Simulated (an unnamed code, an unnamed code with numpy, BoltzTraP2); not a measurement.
# Band extrema and thermoelectric coefficients of BaCaS2 (invented, alpha-NaFeO2 type), part 3 of 3

Wanted: the gap, valleys, effective masses and constant-relaxation-time transport of BaCaS2 (invented, alpha-NaFeO2 type).

unnamed code; DFT PBE, scalar-relativistic, plane waves, PAW.

So far, gap on the ground-state mesh (eV): step 2 (a first look on a coarse mesh) 2.31; step 3 (rough relaxation) 2.13; step 4 (relaxing the structure) 2.17; step 5 (tight relaxation) 2.17.

## Step 8: Transport from the interpolated bands

Boltzmann transport with one relaxation time: doping only moves the chemical potential, and τ drops out of the Seebeck and Hall coefficients.

This step: DFT PBE, scalar-relativistic, plane waves, PAW (unnamed code with numpy post-processing).

Numbers from this step:

```
hole density-of-states mass at 300 K     : 0.895 m_e, all valleys
electron density-of-states mass at 300 K : 1.11 m_e, all valleys; rough where light
gap used                                 : 2.134 eV
```

Rigid bands, constant relaxation time; rows that the mesh does not resolve are left out; y agrees with x. Transport, by row, the first 40 of 48 rows:

```tsv
T (K)	doping (cm^-3, + holes)	mu - E_VBM (eV)	S x (uV/K)	S z (uV/K)	sigma/tau x (1/(Ω m s))	sigma/tau z (1/(Ω m s))	kappa_e/tau x (W/(m K s))	kappa_e/tau z (W/(m K s))	S² sigma/tau x (W/(m K² s))	S² sigma/tau z (W/(m K² s))	R_H, B along z (cm³/C)	Lorenz number (1e-8 V²/K²)	conductivity mass (m_e)	minority/majority carriers	mean S with tau ~ 1/DOS (uV/K)
300	-1.00e21	2.445	-34.5	-33.5	5.73e19	5.51e19	4.08e14	3.94e14	6.84e10	6.18e10	-0.00556	2.38	0.498	1.80e-43	-20.4
300	-3.00e20	2.274	-72.8	-72.1	1.79e19	1.77e19	1.21e14	1.19e14	9.51e10	9.23e10	-0.0186	2.25	0.473	4.40e-40	-47.9
300	-1.00e20	2.195	-132.1	-132.2	6.15e18	6.09e18	3.81e13	3.75e13	1.07e11	1.06e11	-0.0556	2.06	0.46	2.90e-38	-97.1
300	-3.00e19	2.143	-219.7	-220	1.87e18	1.85e18	1.08e13	1.06e13	9.02e10	8.95e10	-0.185	1.92	0.454	7.00e-37	-178.2
300	-1.00e19	2.109	-309.3	-309.7	6.26e17	6.18e17	3.51e12	3.46e12	5.98e10	5.93e10	-0.556	1.87	0.452	7.90e-36	-265.2
300	-3.00e18	2.076	-411.3	-411.6	1.88e17	1.86e17	1.04e12	1.03e12	3.18e10	3.15e10	-1.85	1.85	0.452	9.60e-35	-366.1
300	-1.00e18	2.047	-505.4	-505.8	6.26e16	6.19e16	3.46e11	3.42e11	1.60e10	1.58e10	-5.56	1.84	0.452	8.80e-34	-459.9
300	-1.00e17	1.987	-703.6	-704	6.27e15	6.19e15	3.46e10	3.41e10	3.10e9	3.07e9	-55.6	1.84	0.451	8.90e-32	-657.9
300	1.00e17	0.1385	739.4	685.9	2.82e15	4.02e15	2.34e10	2.84e10	1.54e9	1.89e9	57.6	2.59	0.874	8.90e-32	596.9
300	1.00e18	0.0787	541.8	488.4	2.82e16	4.00e16	2.33e11	2.83e11	8.28e9	9.55e9	5.76	2.59	0.876	8.80e-34	399.4
300	3.00e18	0.0497	448.9	395.8	8.46e16	1.19e17	6.97e11	8.47e11	1.70e10	1.86e10	1.92	2.59	0.881	9.60e-35	306.7
300	1.00e19	0.0167	350.8	298.8	2.81e17	3.83e17	2.29e12	2.78e12	3.46e10	3.42e10	0.573	2.6	0.895	8.00e-36	209.5
300	3.00e19	-0.0166	269.2	221.5	8.42e17	1.06e18	6.63e12	8.01e12	6.10e10	5.18e10	0.19	2.59	0.926	7.40e-37	131.5
300	1.00e20	-0.0604	192.4	161	2.82e18	2.97e18	2.04e13	2.32e13	1.04e11	7.71e10	0.0577	2.48	0.982	4.10e-38	73.4
300	3.00e20	-0.1126	129.9	120.7	8.51e18	7.76e18	5.67e13	5.63e13	1.44e11	1.13e11	0.0206	2.28	1.02	1.80e-39	56
300	1.00e21	-0.1988	71.3	75.2	2.69e19	2.37e19	1.83e14	1.72e14	1.37e11	1.34e11	0.00644	2.31	1.09	1.90e-41	29.3
600	-1.00e21	2.438	-67.1	-65.7	5.67e19	5.45e19	7.64e14	7.35e14	2.55e11	2.35e11	-0.00557	2.25	0.503	3.60e-22	-41
600	-3.00e20	2.259	-131.1	-129.4	1.77e19	1.74e19	2.20e14	2.13e14	3.05e11	2.91e11	-0.0186	2.06	0.48	3.80e-20	-94.2
600	-1.00e20	2.163	-209.2	-208.1	6.02e18	5.94e18	7.01e13	6.81e13	2.63e11	2.57e11	-0.0557	1.93	0.47	7.30e-19	-165.9
600	-3.00e19	2.087	-306.4	-305.5	1.82e18	1.80e18	2.05e13	2.00e13	1.71e11	1.68e11	-0.186	1.87	0.467	1.10e-17	-260.1
600	-1.00e19	2.025	-399.1	-398.3	6.08e17	6.00e17	6.79e12	6.60e12	9.68e10	9.52e10	-0.557	1.85	0.466	1.10e-16	-351.8
600	-3.00e18	1.962	-502.1	-501.3	1.82e17	1.80e17	2.03e12	1.98e12	4.60e10	4.53e10	-1.86	1.85	0.465	1.20e-15	-454.5
600	-1.00e18	1.905	-596.6	-595.8	6.08e16	6.01e16	6.76e11	6.58e11	2.17e10	2.13e10	-5.57	1.84	0.465	1.10e-14	-548.9
600	-1.00e17	1.785	-794.9	-794.2	6.09e15	6.01e15	6.76e10	6.58e10	3.85e9	3.79e9	-55.7	1.84	0.465	1.10e-12	-747.2
600	1.00e17	0.3613	882.1	862	2.69e15	2.77e15	3.51e10	4.29e10	2.09e9	2.06e9	61.7	2.31	1.04	1.10e-12	742
600	1.00e18	0.2422	683.8	663.7	2.69e16	2.77e16	3.51e11	4.29e11	1.26e10	1.22e10	6.17	2.31	1.04	1.10e-14	543.8
600	3.00e18	0.1852	589.4	569.5	8.07e16	8.30e16	1.05e12	1.28e12	2.80e10	2.69e10	2.06	2.31	1.04	1.20e-15	449.7
600	1.00e19	0.1223	486.4	467.3	2.69e17	2.75e17	3.50e12	4.25e12	6.36e10	6.01e10	0.618	2.31	1.04	1.10e-16	347.9
600	3.00e19	0.0637	393.7	376.9	8.05e17	8.13e17	1.04e13	1.25e13	1.25e11	1.16e11	0.206	2.29	1.05	1.20e-17	258.6
600	1.00e20	-0.0043	295.9	285.3	2.67e18	2.61e18	3.38e13	3.96e13	2.34e11	2.12e11	0.0625	2.25	1.06	9.30e-19	171.5
600	3.00e20	-0.075	213.1	212.9	7.86e18	7.37e18	9.74e13	1.08e14	3.57e11	3.34e11	0.0213	2.19	1.1	7.90e-20	110.3
600	1.00e21	-0.1736	134.9	146.6	2.44e19	2.28e19	3.05e14	3.25e14	4.43e11	4.89e11	0.00661	2.18	1.18	3.50e-21	57.3
900	-1.00e21	2.426	-96.7	-94.6	5.59e19	5.37e19	1.08e15	1.02e15	5.24e11	4.80e11	-0.00557	2.13	0.511	7.80e-15	-62.1
900	-3.00e20	2.232	-174	-171.8	1.74e19	1.70e19	3.09e14	2.96e14	5.28e11	5.02e11	-0.0186	1.96	0.489	3.20e-13	-131.2
900	-1.00e20	2.115	-259	-257	5.90e18	5.78e18	1.00e14	9.63e13	3.96e11	3.82e11	-0.0557	1.88	0.481	4.30e-12	-212.2
900	-3.00e19	2.01	-359.1	-357.2	1.78e18	1.74e18	2.97e13	2.86e13	2.29e11	2.23e11	-0.186	1.84	0.478	5.60e-11	-310.5
900	-1.00e19	1.921	-452.7	-450.8	5.94e17	5.83e17	9.87e12	9.49e12	1.22e11	1.18e11	-0.557	1.83	0.477	5.20e-10	-403.6
900	-3.00e18	1.827	-556	-554.2	1.78e17	1.75e17	2.96e12	2.84e12	5.51e10	5.37e10	-1.86	1.83	0.477	5.90e-9	-506.7
900	-1.00e18	1.741	-650.6	-648.8	5.94e16	5.83e16	9.85e11	9.47e11	2.52e10	2.46e10	-5.57	1.83	0.477	5.30e-8	-601.2
900	-1.00e17	1.562	-849	-847.2	5.94e15	5.83e15	9.86e10	9.48e10	4.28e9	4.19e9	-55.7	1.83	0.477	5.40e-6	-799.6
```

Mean of the diagonal. Seebeck coefficient against p-type doping:

```tsv
p-type doping (cm^-3)	300 K (μV/K)	600 K (μV/K)	900 K (μV/K)
1.0e17	722	875	956
1.0e18	524	677	757
3.0e18	431	583	663
1.0e19	334	480	559
3.0e19	253	388	466
1.0e20	182	292	365
3.0e20	127	213	277
1.0e21	72.6	139	190
```

The density of states has structure finer than the step of the table below, so its rows give means over 0.2 eV, whole bins alone (the curve runs from -1.5 to 3.62 eV). Peaks (eV: height): -1.34: 6.02, -1.08: 12.3, -1.02: 12.2, -0.60: 11.3.

Table of density of states by energy, zero at the valence-band maximum; means over each step:

```tsv
energy (eV)	density of states (states/eV/cell)
-1.4	4.42
-1.2	6.35
-1.0	10.1
-0.8	7.44
-0.6	10.0
-0.4	5.00
-0.2	1.25
0.0	0.0949
0.2	0
0.4	0
0.6	0
0.8	0
1.0	0
1.2	0
1.4	0
1.6	0
1.8	0
2.0	0
2.2	0.209
2.4	0.507
2.6	0.733
2.8	0.956
3.0	1.18
3.2	1.54
3.4	1.58
```

Settings: bands on 18×18×18 points, 3245 star functions (5 a point), sums on 120×120×120; no shift of the gap.

The thermal density-of-states mass of electrons, 1.1 mₑ, agrees with 1.1 mₑ from the curvature and the valley count.

## Step 9: The same bands in BoltzTraP2

A public code on the same bands checks the own sums.

This step: DFT PBE, scalar-relativistic, plane waves, PAW; rigid bands, constant relaxation time (BoltzTraP2 26.3.1).

Run with:

```bash
$ btp2 -vv -n 2 interpolate -m 5 -e -0.2 -E 0.2 boltztrap.boltztrap
$ btp2 -vv -n 2 integrate interpolation.bt2 250:800:250
```

Numbers of over 12 decimals in the logs are rounded to 6 here.

The log of the run:

```text
[... loader messages cut ...]
INFO    │ successfully loaded a VASP calculation
INFO    │ Fermi energy: 0.255539
INFO    │ Number of independent second-order linear response tensors: 2
INFO    │ Nvalence (before BANDANA) = 32.0
INFO    │ BANDANA output
INFO    │ 10 0.125277 0.156745 True
INFO    │ 11 0.145607 0.183262 True
INFO    │ 12 0.161227 0.189861 True
INFO    │ 13 0.170597 0.213417 True
INFO    │ 14 0.181655 0.213417 True
INFO    │ 15 0.187557 0.216332 True
INFO    │ 16 0.294748 0.374167 True
INFO    │ 17 0.341129 0.415029 True
INFO    │ 18 0.363022 0.431221 True
INFO    │ 19 0.363022 0.438774 True
INFO    │ 20 0.387584 0.445919 True
INFO    │ 21 0.390980 0.454246 True
INFO    │ 22 0.396934 0.459666 True
INFO    │ 23 0.414513 0.476160 True
INFO    │ 24 0.418668 0.487194 True
INFO    │ 25 0.439814 0.515863 True
INFO    │ Nvalence (after BANDANA chops off low and high lying bands) = 12.0
INFO    │ there are 580 irreducible k points in the input
INFO    │ 2900 irreducible k points have been requested
INFO    │ 12 unique rotations
INFO    │ 34800 total k points in the sphere
INFO    │ 3055 irreducible k points have been generated
INFO    │ the interpolation took 1.04 s
INFO    │ about to save the results to <dir>
INFO    │ saving the results took 0.194 s
INFO    │ successfully loaded a BT2 calculation
INFO    │ Fermi energy: 0.255539
INFO    │ sucessfully loaded interpolation.bt2
INFO    │ rebuilding the bands took 1.44 s
INFO    │ computing the DOS took 1.05 s
INFO    │ smoothing the DOS took 0.000587 s
INFO    │ Temperatures: [250. 500. 750.]
INFO    │ Fermi level from DFT: 0.255539
INFO    │ Refined Fermi level: 0.255556
INFO    │ Intrinsic chemical potential for each T: [0.25555596 0.25555596 0.25555596]
INFO    │ Chemical potentials: [0.14730063 0.14769644 0.14809226 0.14848807 0.14888389 0.1492797
INFO    │  ...
INFO    │ computing the FD moments took 0.258 s
INFO    │ trace output file: interpolation.trace
INFO    │ conductivity/seebeck output file: interpolation.condtens
INFO    │ Hall coefficient output file: interpolation.halltens
INFO    │ JSON output file: interpolation.btj
```

Run time: 7.4 s. Hardware: 2 threads of Arm Neoverse V2, shared host; peak memory 0.93 GiB; 9.7 s of CPU time.

Resolved: 1.6 or more steps of the interpolation mesh to the thermal or Fermi wavevector, and some 400 points in the thermal shell; interpolated between the rows of .condtens and .halltens to the stated doping; y agrees with x. Transport, by row:

```tsv
T (K)	doping (cm^-3, + holes)	mu - E_VBM (eV)	S x (uV/K)	S z (uV/K)	sigma/tau x (1/(Ω m s))	sigma/tau z (1/(Ω m s))	kappa_e/tau x (W/(m K s))	kappa_e/tau z (W/(m K s))	R_H xyz, B along z (cm³/C)	resolved by the mesh
250	-1.00e21	2.446	-28.6	-27.1	5.78e19	5.52e19	3.37e14	3.31e14	-0.00552	yes
250	-3.00e20	2.275	-60.1	-60.1	1.81e19	1.79e19	1.02e14	1.01e14	-0.0183	yes
250	-1.00e20	2.198	-115.6	-115.7	6.27e18	6.17e18	3.26e13	3.23e13	-0.0549	no
250	-3.00e19	2.151	-200.2	-199.7	1.90e18	1.87e18	9.16e12	9.14e12	-0.184	yes
250	-1.00e19	2.12	-288.4	-286.8	6.33e17	6.28e17	2.98e12	3.00e12	-0.553	yes
250	-1.00e18	2.068	-483.3	-481.1	6.33e16	6.31e16	2.95e11	2.98e11	-5.54	yes
250	1.00e18	0.0569	500.2	442.5	2.79e16	4.59e16	1.99e11	2.52e11	5.82	yes
250	1.00e19	0.0038	313.7	256.3	2.79e17	4.30e17	1.94e12	2.47e12	0.571	yes
250	3.00e19	-0.0259	236.8	184	8.39e17	1.15e18	5.64e12	7.06e12	0.186	yes
250	1.00e20	-0.0667	168.3	135	2.82e18	3.04e18	1.75e13	2.01e13	0.0563	yes
250	3.00e20	-0.1165	112.5	102.9	8.58e18	7.80e18	4.84e13	4.72e13	0.0203	yes
250	1.00e21	-0.2011	59.1	62.2	2.71e19	2.38e19	1.56e14	1.43e14	0.00644	yes
500	-1.00e21	2.441	-56.5	-55	5.69e19	5.47e19	6.51e14	6.29e14	-0.00558	yes
500	-3.00e20	2.265	-113	-111.9	1.78e19	1.76e19	1.89e14	1.83e14	-0.0185	yes
500	-1.00e20	2.176	-187.6	-187.2	6.11e18	6.03e18	5.95e13	5.80e13	-0.0552	yes
500	-3.00e19	2.108	-283.4	-283	1.85e18	1.83e18	1.73e13	1.69e13	-0.184	yes
500	-1.00e19	2.057	-375.6	-375.2	6.19e17	6.11e17	5.69e12	5.59e12	-0.552	yes
500	-1.00e18	1.955	-572.9	-572.4	6.19e16	6.12e16	5.66e11	5.56e11	-5.52	yes
500	1.00e18	0.1827	650.2	616.1	2.76e16	3.03e16	3.17e11	3.94e11	6.01	yes
500	1.00e19	0.0824	453.5	421.2	2.76e17	2.99e17	3.16e12	3.89e12	0.601	yes
500	3.00e19	0.0327	362.2	333.5	8.27e17	8.73e17	9.34e12	1.14e13	0.201	yes
500	1.00e20	-0.0264	267.3	248.4	2.75e18	2.73e18	3.01e13	3.50e13	0.061	yes
500	3.00e20	-0.0904	188.4	183.9	8.15e18	7.55e18	8.61e13	9.31e13	0.0209	yes
500	1.00e21	-0.1843	115	124.5	2.53e19	2.32e19	2.73e14	2.82e14	0.00652	yes
750	-1.00e21	2.433	-82.4	-80.6	5.63e19	5.41e19	9.25e14	8.85e14	-0.00558	yes
750	-3.00e20	2.247	-153.7	-151.8	1.76e19	1.72e19	2.65e14	2.56e14	-0.0185	yes
750	-1.00e20	2.141	-236	-234.7	5.98e18	5.88e18	8.54e13	8.24e13	-0.0555	yes
750	-3.00e19	2.05	-335.1	-333.9	1.81e18	1.78e18	2.52e13	2.43e13	-0.185	yes
750	-1.00e19	1.976	-428.4	-427.2	6.04e17	5.94e17	8.34e12	8.07e12	-0.554	yes
750	-1.00e18	1.825	-626.2	-625	6.05e16	5.95e16	8.29e11	8.03e11	-5.54	yes
750	1.00e18	0.3386	724.1	717.5	2.53e16	2.53e16	3.80e11	4.67e11	6.41	yes
750	1.00e19	0.1892	526.2	520.2	2.53e17	2.52e17	3.80e12	4.66e12	0.642	yes
750	3.00e19	0.1169	432.6	427.9	7.57e17	7.50e17	1.13e13	1.38e13	0.214	yes
750	1.00e20	0.0349	332.4	331.2	2.50e18	2.45e18	3.72e13	4.44e13	0.0647	yes
750	3.00e20	-0.0467	245.7	251.1	7.35e18	7.04e18	1.08e14	1.24e14	0.0219	yes
750	1.00e21	-0.1536	161.6	175.9	2.27e19	2.19e19	3.33e14	3.67e14	0.00681	yes
```

## Step 10: What came out

```
gap                                                      : 2.134 eV, indirect
valence-band maximum                                     : Γ
conduction-band minimum                                  : F
electron masses (mₑ)                                     : 0.329, 0.333, 1.35
electron valleys                                         : 3
hole masses (mₑ)                                         : 0.316, 0.79, 0.79
Seebeck coefficient at 300 K, n-type 1e19 cm⁻³ (x, y, z) : -309, -309, -310 µV/K
Seebeck coefficient at 300 K, p-type 1e19 cm⁻³ (x, y, z) : 351, 351, 299 µV/K
```

BaCaS2 (invented, alpha-NaFeO2 type) has an indirect gap of 2.13 eV at this level, from Γ to F, with conductivity masses of 0.44 mₑ (from the curvature) for electrons and 0.53 mₑ for holes. The conduction valley is strongly anisotropic: its heaviest mass is 4.1 times its lightest. At 1e20 cm⁻³ and 300 K the power factor over τ is about equal for electrons and holes. Between 1e17 and 1e18 cm⁻³ the Seebeck coefficient of holes falls by 198 µV/K, the (k/e) ln 10 = 198 µV/K a decade of a non-degenerate gas. At 300 K and 1e18 cm⁻³ the holes give a Lorenz number of 2.59e-8 V²/K², against 1.86e-8 for one parabolic band: non-parabolic or further bands raise it, and so does an edge that the interpolation resolves poorly, so the value is rough. Semilocal functionals usually give gaps that are too small, and light masses that are too light along with them. Spin–orbit coupling is left out, which can shift and split bands of the heavier elements. The structure was built on a prototype and is not known to exist; its stability against other structures was not tested.

[Launcher and loader lines and one remark on files are left out of these logs.]

[Logs are printed without paths, hosts, clocks, repeated set-up lines and the standing remarks that a program may print on its own settings, such as how far it seeks lower states.]

[Hosts, paths, dates, database ids (printed as entryN), source tags and the programs' standing remarks are cut or masked in the printed files.]
